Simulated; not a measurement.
# BaS (001) on HfC(001): work function and capacitance

How does BaS (001) on HfC(001) act as a gate dielectric or work-function layer?

Calculated with an electronic-structure code; plane-wave DFT, PBE-D3(BJ), built-in PAW, in the first sound run; inputs show where later runs differ.

## 1. Set-up

The cell holds 16 atoms: 8 Hf and 8 C. Its edges and angles: a = 4.518 Å, b = 4.518 Å, c = 25.109 Å, α = 90.0°, β = 90.0°, γ = 90.0°. Vacuum lies along c.

## 2. The bare metal

The metal alone, strained to the film's lattice, gives the work function from which the change is counted. The dipole correction removes the false field that a one-sided slab makes across the periodic vacuum, so each face gets a flat vacuum level of its own.

Contents of input.yaml:

```yaml
crystal:
  lattice:
    - [4.51841233, 0.0, 0.0]
    - [0.0, 4.51841233, 0.0]
    - [0.0, 0.0, 25.1094325039]
  atoms:
    - { symbol: Hf, position: [0.0, 0.5, 0.3584310398] }
    - { symbol: Hf, position: [0.5, 0.0, 0.3584310398] }
    - { symbol: C, position: [0.0, 0.0, 0.3584310398] }
    - { symbol: C, position: [0.5, 0.5, 0.3584310398] }
    - { symbol: Hf, position: [0.0, 0.0, 0.4528103466] }
    - { symbol: Hf, position: [0.5, 0.5, 0.4528103466] }
    - { symbol: C, position: [0.0, 0.5, 0.4528103466] }
    - { symbol: C, position: [0.5, 0.0, 0.4528103466] }
    - { symbol: Hf, position: [0.0, 0.5, 0.5471896534] }
    - { symbol: Hf, position: [0.5, 0.0, 0.5471896534] }
    - { symbol: C, position: [0.0, 0.0, 0.5471896534] }
    - { symbol: C, position: [0.5, 0.5, 0.5471896534] }
    - { symbol: Hf, position: [0.0, 0.0, 0.6415689602] }
    - { symbol: Hf, position: [0.5, 0.5, 0.6415689602] }
    - { symbol: C, position: [0.0, 0.5, 0.6415689602] }
    - { symbol: C, position: [0.5, 0.0, 0.6415689602] }
kpoints:
  mp_grid: { grid: [8, 8, 1] }
hamiltonian:
  xc: pbe
  dispersion: d3bj
scf:
  occupations: { method: fermi_dirac, width: 0.1 }
  convergence: { dr2_threshold: 1.0e-09 }
efield:
  axis: 3
  dipole_correction: true
  ramp_position: 0.97
  ramp_width: 0.06
relax:
  f_tol: 0.01
  max_steps: 90
  constraints: [{ sites: [0, 1, 2, 3, 4, 5, 6, 7] }]
output:
  write_potential: true
  write_density: true
  volumetric_format: npy
```

Started as:

```console
$ dft run input.yaml --threads 4 --pin off --max-ram 8192MiB --backend cpu --events-out ev --progress --plain --runs-dir out
```

Numbers of over 12 decimals in the logs are rounded to 6 here.

Log:

```text
Engine: dft, x86_64-unknown-linux-gnu
Pseudopotentials: kind: paw
Pseudopotential: Hf, paw, valence charge 26, recommended cutoff 420 eV (normal), Hf.paw
Pseudopotential: C, paw, valence charge 4, recommended cutoff 420 eV (normal), C.paw
Functional definition: PBE
  parameter kappa = 0.804
  parameter beta = 0.066725
  exchange = pbe_x(kappa = kappa, mu = beta*pi^2/3)
  correlation = pbe_c(beta = beta)
Crystal: 16 atoms, lattice volume = 512.635 Å³
Basis set: ecut = 420 eV, 10043 PW (Γ), exchange–correlation on 64×64×360 points (8 copies of the dense FFT grid, shifted against one another)
Bands: 144, of which v1, the nominal top of the filled ones, is band 120 counted from 1 (119 counted from 0)
Symmetry: 16 space group operations
k-points: 15 of 64
Non-local potential: Hf, projectors of the file, l = 0: 3, l = 1: 2, l = 2: 2, l = 3: 3
Non-local potential: C, projectors of the file, l = 0: 2, l = 1: 2, l = 2: 1
PAW form: soft (Blöchl's): semilocal exchange-correlation on the pseudo side does not see the compensation charge
PAW one-centre angular grid: Hf, 590 points (default); XC on 64 Gauss nodes
PAW one-centre angular grid: C, 110 points (default); XC on 64 Gauss nodes
Initial density: superposition of atomic densities (neutral atoms: chi_scale 0, normalization atom), corrected by the library's trained network
Initial wavefunctions: pseudopotential atomic-orbital guess
Functional: x = pbe(κ = 0.804, μ = 0.219515), c = pbe(β = 0.066725)
SCF iter   1: F=—  HF=-127792.401407 eV  |F-HF|=—  |Δ(HF+E_count)|=         —  Δρ=2.40e-3  dr2=7.19e-2  ethr=1.77e-3  p=0.000 e·Å  D=8.51e-14 V/Å  ΔV_dip=-0.00 eV  dr2_dipole=4.67e-8  V_vac-E_F(+/−)=3.64/3.64 eV  ⟨swp⟩=6.1  Hψ=7650  notcnv=0  defer=51
efield: sawtooth ramp at fractional position 0.9700 (set: `efield.ramp_position`, or a place that a band, a saddle search or an elastic batch's reference lends), width 0.0600; the density the first Hamiltonian is built on has a dipole p = 0.000 e·Å; the dipole correction subtracts the counter field D = 8.51e-14 V/Å, which shifts the + side's vacuum level by -0.00 eV against the − side's; the planar-averaged density in the ramp window peaks in size at 1.3e-6 e/Å³
preconditioner: auto → LDOS  [metal: Δε(μ)=0.041 eV  Ē_g=16.767 eV  σ=0.100 eV  W_gap=0.10  n_scr=122 (ndim 8)  ℏωp=24.5 eV  f_vac=0.579  D(μ)=2.75/eV (n_scr^D=6)  β→1.0]
SCF iter   2: F=—  HF=-127792.404732 eV  |F-HF|=—  |Δ(HF+E_count)|=   3.32e-3  Δρ=2.38e-3  dr2=7.94e-2  ethr=3.00e-5  p=-0.000 e·Å  D=-1.71e-5 V/Å  ΔV_dip=0.00 eV  dr2_dipole=1.09e-7  V_vac-E_F(+/−)=3.30/3.30 eV  ⟨swp⟩=2.8  Hψ=4680  notcnv=0  defer=161
SCF iter   3: F=—  HF=-127792.392052 eV  |F-HF|=—  |Δ(HF+E_count)|=   1.27e-2  Δρ=5.38e-4  dr2=3.53e-3  ethr=3.00e-5  p=-0.000 e·Å  D=-4.74e-6 V/Å  ΔV_dip=0.00 eV  dr2_dipole=1.24e-8  V_vac-E_F(+/−)=3.44/3.44 eV  ⟨swp⟩=2.0  Hψ=3705  notcnv=0  defer=161
SCF iter   4: F=—  HF=-127792.391193 eV  |F-HF|=—  |Δ(HF+E_count)|=   8.59e-4  Δρ=1.14e-4  dr2=1.12e-4  ethr=1.47e-6  p=-0.000 e·Å  D=-1.51e-6 V/Å  ΔV_dip=0.00 eV  dr2_dipole=1.50e-10  V_vac-E_F(+/−)=3.42/3.42 eV  ⟨swp⟩=2.5  Hψ=3815  notcnv=0  defer=161
SCF iter   5: F=—  HF=-127792.391135 eV  |F-HF|=—  |Δ(HF+E_count)|=   5.82e-5  Δρ=2.78e-5  dr2=5.49e-6  ethr=4.68e-8  p=-0.000 e·Å  D=-3.05e-7 V/Å  ΔV_dip=0.00 eV  dr2_dipole=3.78e-11  V_vac-E_F(+/−)=3.42/3.42 eV  ⟨swp⟩=3.0  Hψ=4071  notcnv=0  defer=161
SCF iter   6: F=—  HF=-127792.391377 eV  |F-HF|=—  |Δ(HF+E_count)|=   2.42e-4  Δρ=8.35e-6  dr2=5.70e-7  ethr=2.29e-9  p=-0.000 e·Å  D=-2.00e-7 V/Å  ΔV_dip=0.00 eV  dr2_dipole=2.73e-11  V_vac-E_F(+/−)=3.42/3.42 eV  ⟨swp⟩=2.3  Hψ=3919  notcnv=0  defer=100
SCF iter   7: F=—  HF=-127792.391377 eV  |F-HF|=—  |Δ(HF+E_count)|=   3.51e-8  Δρ=2.97e-6  dr2=3.06e-8  ethr=2.38e-10  p=-0.000 e·Å  D=-5.97e-8 V/Å  ΔV_dip=0.00 eV  dr2_dipole=1.13e-11  V_vac-E_F(+/−)=3.42/3.42 eV  ⟨swp⟩=2.7  Hψ=3961  notcnv=0  defer=100
SCF iter   8: F=—  HF=-127792.391377 eV  |F-HF|=—  |Δ(HF+E_count)|=   3.49e-8  Δρ=1.26e-6  dr2=4.07e-9  ethr=1.27e-11  p=-0.000 e·Å  D=-4.60e-8 V/Å  ΔV_dip=0.00 eV  dr2_dipole=2.29e-12  V_vac-E_F(+/−)=3.42/3.42 eV  ⟨swp⟩=3.1  Hψ=4502  notcnv=0  defer=100
SCF iter   9: F=—  HF=-127792.391377 eV  |F-HF|=—  |Δ(HF+E_count)|=   1.78e-8  Δρ=4.79e-7  dr2=1.10e-9  ethr=1.00e-12  p=-0.000 e·Å  D=-1.75e-8 V/Å  ΔV_dip=0.00 eV  dr2_dipole=7.19e-14  V_vac-E_F(+/−)=3.42/3.42 eV  ⟨swp⟩=10.3  Hψ=17210  notcnv=0
SCF iter  10: F=-127792.391377 eV  HF=-127792.391377 eV  |F-HF|=1.75e-10  |Δ(HF+E_count)|=   2.15e-9  Δρ=1.36e-7  dr2=4.83e-11  ethr=1.00e-12  p=-0.000 e·Å  D=-7.37e-9 V/Å  ΔV_dip=0.00 eV  dr2_dipole=2.72e-15  V_vac-E_F(+/−)=3.42/3.42 eV  ⟨swp⟩=9.0  Hψ=14496  notcnv=0
SCF 1 converged in 10 iterations: F = -127792.391377 eV  dr2 = 4.83e-11
  greatest PAW one-centre occupation: 0.998 electrons in one spin orbital (limit 2), on the Hf atom at site 5 (counted from 0), in its partial waves of l = 0
relax step   1: F+E_penalty+E_count = -127792.39137745 eV  Δ(F+E_penalty+E_count) = +0.000e0 eV  max|allowed force component| = 1.432e0 eV/Å  Δτ_max = 0.0000 Å  (10 SCF iters, accepted)
Initial density: handed on by an earlier stage of this run
Initial wavefunctions: those handed on with the density
iter 1 solved again at ethr=2.37e-4 eV; its pass at ethr=3.10e-3 eV (dr2=5.69e-1 eV) is discarded
SCF iter   1: F=—  HF=-127792.553713 eV  |F-HF|=—  |Δ(HF+E_count)|=         —  Δρ=8.19e-3  dr2=5.66e-1  ethr=2.37e-4  p=-0.000 e·Å  D=-2.20e-9 V/Å  ΔV_dip=0.00 eV  dr2_dipole=6.40e-2  V_vac-E_F(+/−)=3.53/3.53 eV  ⟨swp⟩=1.9  Hψ=7280  notcnv=0  defer=148
efield: sawtooth ramp at fractional position 0.9700 (set: `efield.ramp_position`, or a place that a band, a saddle search or an elastic batch's reference lends), width 0.0600; the density the first Hamiltonian is built on has a dipole p = -0.000 e·Å; the dipole correction subtracts the counter field D = -2.20e-9 V/Å, which shifts the + side's vacuum level by +0.00 eV against the − side's; the planar-averaged density in the ramp window peaks in size at 7.6e-8 e/Å³
preconditioner: auto → LDOS  [metal: Δε(μ)=0.089 eV  Ē_g=16.886 eV  σ=0.100 eV  W_gap=0.21  n_scr=122 (ndim 8)  ℏωp=24.5 eV  f_vac=0.588  D(μ)=2.79/eV (n_scr^D=6)  β→1.0]
SCF iter   2: F=—  HF=-127792.587589 eV  |F-HF|=—  |Δ(HF+E_count)|=   3.39e-2  Δρ=5.64e-3  dr2=4.72e-1  ethr=2.36e-4  p=-0.050 e·Å  D=-1.76e-2 V/Å  ΔV_dip=0.44 eV  dr2_dipole=5.50e-8  V_vac-E_F(+/−)=3.89/3.45 eV  ⟨swp⟩=3.0  Hψ=4107  notcnv=0  defer=148
[...]
SCF iter   8: F=—  HF=-127792.601861 eV  |F-HF|=—  |Δ(HF+E_count)|=   6.43e-8  Δρ=9.23e-7  dr2=6.45e-9  ethr=1.34e-11  p=-0.044 e·Å  D=-1.56e-2 V/Å  ΔV_dip=0.39 eV  dr2_dipole=2.49e-12  V_vac-E_F(+/−)=3.84/3.45 eV  ⟨swp⟩=2.5  Hψ=3827  notcnv=0  defer=158
SCF iter   9: F=-127792.601861 eV  HF=-127792.601861 eV  |F-HF|=2.04e-9  |Δ(HF+E_count)|=   1.11e-8  Δρ=3.23e-7  dr2=3.36e-10  ethr=1.00e-12  p=-0.044 e·Å  D=-1.56e-2 V/Å  ΔV_dip=0.39 eV  dr2_dipole=1.20e-12  V_vac-E_F(+/−)=3.84/3.45 eV  ⟨swp⟩=7.9  Hψ=17731  notcnv=0
SCF 3 converged in 9 iterations: F = -127792.601861 eV  dr2 = 3.36e-10
relax step   3: F+E_penalty+E_count = -127792.60186100 eV  Δ(F+E_penalty+E_count) = -9.875e-2 eV  max|allowed force component| = 1.777e-2 eV/Å  Δτ_max = 0.0436 Å  (9 SCF iters, accepted)
SCF iter   1: F=—  HF=-127792.601605 eV  |F-HF|=—  |Δ(HF+E_count)|=         —  Δρ=5.45e-5  dr2=4.57e-5  ethr=1.28e-7  p=-0.044 e·Å  D=-1.56e-2 V/Å  ΔV_dip=0.39 eV  dr2_dipole=1.27e-5  V_vac-E_F(+/−)=3.84/3.45 eV  ⟨swp⟩=2.1  Hψ=3011  notcnv=0  defer=157
efield: sawtooth ramp at fractional position 0.9700 (set: `efield.ramp_position`, or a place that a band, a saddle search or an elastic batch's reference lends), width 0.0600; the density the first Hamiltonian is built on has a dipole p = -0.044 e·Å; the dipole correction subtracts the counter field D = -1.56e-2 V/Å, which shifts the + side's vacuum level by +0.39 eV against the − side's; the planar-averaged density in the ramp window peaks in size at 7.4e-8 e/Å³
preconditioner: auto → LDOS  [metal: Δε(μ)=0.107 eV  Ē_g=16.844 eV  σ=0.100 eV  W_gap=0.25  n_scr=122 (ndim 8)  ℏωp=24.5 eV  f_vac=0.585  D(μ)=2.69/eV (n_scr^D=6)  β→1.0]
SCF iter   2: F=—  HF=-127792.601635 eV  |F-HF|=—  |Δ(HF+E_count)|=   3.07e-5  Δρ=4.58e-5  dr2=5.03e-5  ethr=1.91e-8  p=-0.045 e·Å  D=-1.60e-2 V/Å  ΔV_dip=0.40 eV  dr2_dipole=6.61e-6  V_vac-E_F(+/−)=3.86/3.45 eV  ⟨swp⟩=2.9  Hψ=3334  notcnv=0  defer=157
SCF iter   3: F=—  HF=-127792.601648 eV  |F-HF|=—  |Δ(HF+E_count)|=   1.25e-5  Δρ=7.84e-6  dr2=1.05e-6  ethr=1.91e-8  p=-0.045 e·Å  D=-1.58e-2 V/Å  ΔV_dip=0.40 eV  dr2_dipole=5.68e-8  V_vac-E_F(+/−)=3.85/3.45 eV  ⟨swp⟩=2.1  Hψ=3162  notcnv=0  defer=157
SCF iter   4: F=—  HF=-127792.601894 eV  |F-HF|=—  |Δ(HF+E_count)|=   2.46e-4  Δρ=2.26e-6  dr2=2.00e-8  ethr=4.39e-10  p=-0.045 e·Å  D=-1.58e-2 V/Å  ΔV_dip=0.40 eV  dr2_dipole=6.37e-10  V_vac-E_F(+/−)=3.85/3.45 eV  ⟨swp⟩=3.0  Hψ=3821  notcnv=0  defer=157
SCF iter   5: F=—  HF=-127792.601894 eV  |F-HF|=—  |Δ(HF+E_count)|=   4.96e-8  Δρ=6.86e-7  dr2=2.77e-9  ethr=8.32e-12  p=-0.045 e·Å  D=-1.58e-2 V/Å  ΔV_dip=0.40 eV  dr2_dipole=2.22e-10  V_vac-E_F(+/−)=3.85/3.45 eV  ⟨swp⟩=2.9  Hψ=4331  notcnv=0  defer=157
SCF iter   6: F=-127792.601894 eV  HF=-127792.601894 eV  |F-HF|=5.97e-10  |Δ(HF+E_count)|=   5.28e-9  Δρ=1.83e-7  dr2=1.51e-10  ethr=1.00e-12  p=-0.045 e·Å  D=-1.58e-2 V/Å  ΔV_dip=0.40 eV  dr2_dipole=3.07e-12  V_vac-E_F(+/−)=3.85/3.45 eV  ⟨swp⟩=10.4  Hψ=16849  notcnv=0
SCF 4 converged in 6 iterations: F = -127792.601894 eV  dr2 = 1.51e-10
relax step   4: F+E_penalty+E_count = -127792.60189401 eV  Δ(F+E_penalty+E_count) = -3.301e-5 eV  max|allowed force component| = 3.826e-3 eV/Å  Δτ_max = 0.0010 Å  (6 SCF iters, accepted)
NSCF: frozen V_eff on 15 k-points
the band table was solved once a step of the walk had ended and its energy, with any forces and stress, was formed, with the checks that follow a solve (10153 applications of the Hamiltonian). They found nothing against the state; the energy, forces and stress were not computed again (output.eigenvalues in the input reference)
WARN: The output density's exchange-correlation potential varies sharply where the density is thin. Do not read a vacuum level from v_tot or v_xc, or from such a field of the output density. On a cell that repeats whose density bears no net charge and no dipole along the vacuum's axis use v_es (v_loc + v_h of the components); under efield.dipole_correction with no amplitude use v_es + v_field, which holds any externa [...]
SCF converged after 6 iterations
Free energy (F): -127792.601894 eV
Harris-Foulkes:  -127792.601894 eV  (|F-HF|=5.97e-10)
Internal energy: -127792.512782 eV  (E = F + TS)
E sigma→0 (E₀):  -127792.557338 eV
Entropy (-TS):   -0.089112 eV (-5.569 meV/atom)
Fermi energy:    5.685954 eV
Dipole field:    D = -0.015793 V/Å  (p = -0.044741 e·Å, saw-weighted, corrected)
Work function:   Φ+ = 3.8492 eV   Φ− = 3.4526 eV
Levels:          The Fermi level and band energies are counted from a zero that moves with the ramp; work functions are not
--- Per-component energies (eV) ---
  E_band       = -2557.948120
  E_kinetic    = 4106.939922
  E_local      = -475385.225989  (includes V_loc(G=0)·N_el)
  E_nonlocal   = -9732.047192
  E_hartree    = 234875.814618
  E_xc         = -2794.185001
  E_vxc        = -2618.876536  (∫ρ·V_xc dr)
  E_paw        = -56218.234809  (= ΣΔE_a)
  E_vpaw       = 11319.832310  (= ΣTr[D̂ρ^β])
  E_aug_tail   = 0.000041  (compensation charges beyond the density's cutoff)
  E_efield     = 0.000353  (sawtooth field / dipole correction)
  E_vefield    = -0.203331  (∫n·V_field dr)
  E_ewald      = 177358.898959
  E_disp       = -4.473685  (pairwise vdW)
  E_smearing   = -0.089112  (= −TS)
  E_closure    = 0.000000  (closes the sum)
  Σ components = -127792.601894   (vs F -127792.601894, Δ=0.00e0)
--- Forces (eV/Å), atoms counted from 1 ---
  atom   1  Hf    -0.00000000     0.00000000     1.44819591
  atom   2  Hf    -0.00000000     0.00000000     1.44819591
  atom   3  C     -0.00000000     0.00000000    -0.60145459
  atom   4  C     -0.00000000     0.00000000    -0.60145459
  atom   5  Hf    -0.00000000     0.00000000    -0.18399288
  atom   6  Hf    -0.00000000     0.00000000    -0.18399288
  atom   7  C     -0.00000000    -0.00000000    -0.66346854
  atom   8  C     -0.00000000    -0.00000000    -0.66346854
  atom   9  Hf    -0.00000000     0.00000000    -0.00382627
  atom  10  Hf    -0.00000000     0.00000000    -0.00382627
  atom  11  C      0.00000000     0.00000000     0.00214496
  atom  12  C      0.00000000     0.00000000     0.00214496
  atom  13  Hf    -0.00000000     0.00000000    -0.00088962
  atom  14  Hf    -0.00000000     0.00000000    -0.00088962
  atom  15  C      0.00000000     0.00000000     0.00329368
  atom  16  C      0.00000000    -0.00000000     0.00329368
  max |Σ_I F_I| component: 5.32e-6 eV/Å
--- Band table (eV; the first three rows and the last of 15) ---
  k-point 0: bands = [... 116 lower, 5.5651, 5.5651, 5.6332, 5.6460, 5.6460, 6.2589, 6.2589, 6.4809, ... 20 higher]
  k-point 1: bands = [... 116 lower, 5.3666, 5.3901, 5.6628, 5.6670, 5.9018, 6.0817, 6.1418, 6.4766, ... 20 higher]
  k-point 2: bands = [... 116 lower, 4.6181, 4.8932, 4.8993, 5.2396, 5.4478, 6.9613, 6.9917, 7.1650, ... 20 higher]
  k-point 14: bands = [... 116 lower, 3.1910, 3.1910, 3.2181, 3.2181, 8.2373, 8.2373, 8.5235, 8.5235, ... 20 higher]
--- Relaxed structure (4 steps of the walk, 4 accepted, 0 SCFs on fresh bases) ---
  F+E_penalty+E_count = -127792.60189401 eV   max|allowed force component| = 3.826e-3 eV/Å
  atoms:
    - { symbol: Hf, position: [0.0, 0.500000, 0.358431] }
    - { symbol: Hf, position: [0.500000, 0.0, 0.358431] }
    - { symbol: C, position: [0.0, 0.0, 0.358431] }
    - { symbol: C, position: [0.500000, 0.500000, 0.358431] }
    - { symbol: Hf, position: [0.0, 0.0, 0.452810] }
    - { symbol: Hf, position: [0.500000, 0.500000, 0.452810] }
    - { symbol: C, position: [0.0, 0.500000, 0.452810] }
    - { symbol: C, position: [0.500000, 0.0, 0.452810] }
    - { symbol: Hf, position: [0, 0.500000, 0.544328] }
    - { symbol: Hf, position: [0.500000, 0, 0.544328] }
    - { symbol: C, position: [0, 0.0, 0.545594] }
    - { symbol: C, position: [0.500000, 0.500000, 0.545594] }
    - { symbol: Hf, position: [0, 0, 0.635144] }
    - { symbol: Hf, position: [0.500000, 0.500000, 0.635144] }
    - { symbol: C, position: [0, 0.500000, 0.639207] }
    - { symbol: C, position: [0.500000, 0, 0.639207] }
```

It took 5.6 min on 4 threads of AMD EPYC (Zen 3), shared host; peak memory 2 GiB; 19 min of CPU time.

Relaxation path:

| step | energy less that of the first step (eV) | largest force component (eV/Å) |
| --- | --- | --- |
| 1 | 0.0000 | 1.4324 |
| 2 | -0.1117 | 1.1577 |
| 3 | -0.2105 | 0.0178 |
| 4 | -0.2105 | 0.0038 |

The run keeps the 16 symmetry operations that it works with, so distortions that break them were not tested.

The atoms that moved most (Å):

| atom | dx | dy | dz | length |
| --- | --- | --- | --- | --- |
| Hf13 | 0.000 | 0.000 | -0.161 | 0.161 |
| Hf14 | 0.000 | 0.000 | -0.161 | 0.161 |
| Hf10 | 0.000 | 0.000 | -0.072 | 0.072 |
| Hf9 | 0.000 | 0.000 | -0.072 | 0.072 |
| C16 | 0.000 | 0.000 | -0.059 | 0.059 |
| C15 | 0.000 | 0.000 | -0.059 | 0.059 |
| C11 | 0.000 | 0.000 | -0.040 | 0.040 |
| C12 | 0.000 | 0.000 | -0.040 | 0.040 |

This step gave:

```yaml
energy_at_zero_smearing: -127792.5573 eV
work_function_upper_face: 3.849 eV
work_function_lower_face: 3.453 eV
dipole_along_the_normal: -0.04474 e·Å
step_between_the_vacuum_levels: 0.3965 eV
```

Running mean over 2.37 and then 3.195 Å of the planar mean; the ramp of the sawtooth is left out. The electron's electrostatic potential energy less the Fermi level by z:

| z (Å) | electron's electrostatic potential energy less the Fermi level (eV) |
| --- | --- |
| 3.5 | 3.45 |
| 4.0 | 3.45 |
| 4.5 | 3.44 |
| 5.0 | 3.40 |
| 5.5 | 3.26 |
| 6.0 | 2.82 |
| 6.5 | 1.76 |
| 7.0 | 0.135 |
| 7.5 | -1.73 |
| 8.0 | -3.64 |
| 8.5 | -5.49 |
| 9.0 | -7.15 |
| 9.5 | -8.31 |
| 10.0 | -8.83 |
| 10.5 | -9.00 |
| 11.0 | -9.12 |
| 11.5 | -9.20 |
| 12.0 | -9.24 |
| 12.5 | -9.27 |
| 13.0 | -9.32 |
| 13.5 | -9.36 |
| 14.0 | -9.32 |
| 14.5 | -9.20 |
| 15.0 | -8.97 |
| 15.5 | -8.37 |
| 16.0 | -7.09 |
| 16.5 | -5.27 |
| 17.0 | -3.29 |
| 17.5 | -1.31 |
| 18.0 | 0.591 |
| 18.5 | 2.21 |
| 19.0 | 3.26 |
| 19.5 | 3.68 |
| 20.0 | 3.80 |
| 20.5 | 3.84 |
| 21.0 | 3.85 |
| 21.5 | 3.85 |
| 22.0 | 3.85 |

The relaxation took 4 steps and lowered the energy by 0.21 eV; the largest force on the free atoms ends at 0.0038 eV/Å.

The work function of the upper face is 3.85 eV.

[end of part 1 of 5]

[Logs are printed without paths, hosts, clocks, repeated set-up lines and the standing remarks that a program may print on its own settings, such as how far it seeks lower states.]

[Hosts, paths, dates, database ids (printed as entryN), source tags and the programs' standing remarks are cut or masked in the printed files.]

[Maps of the electrostatic potential energy from the program leave out the sawtooth potential of an applied field or a dipole correction, so their vacuum need not be flat; planar profiles and work functions include it.]
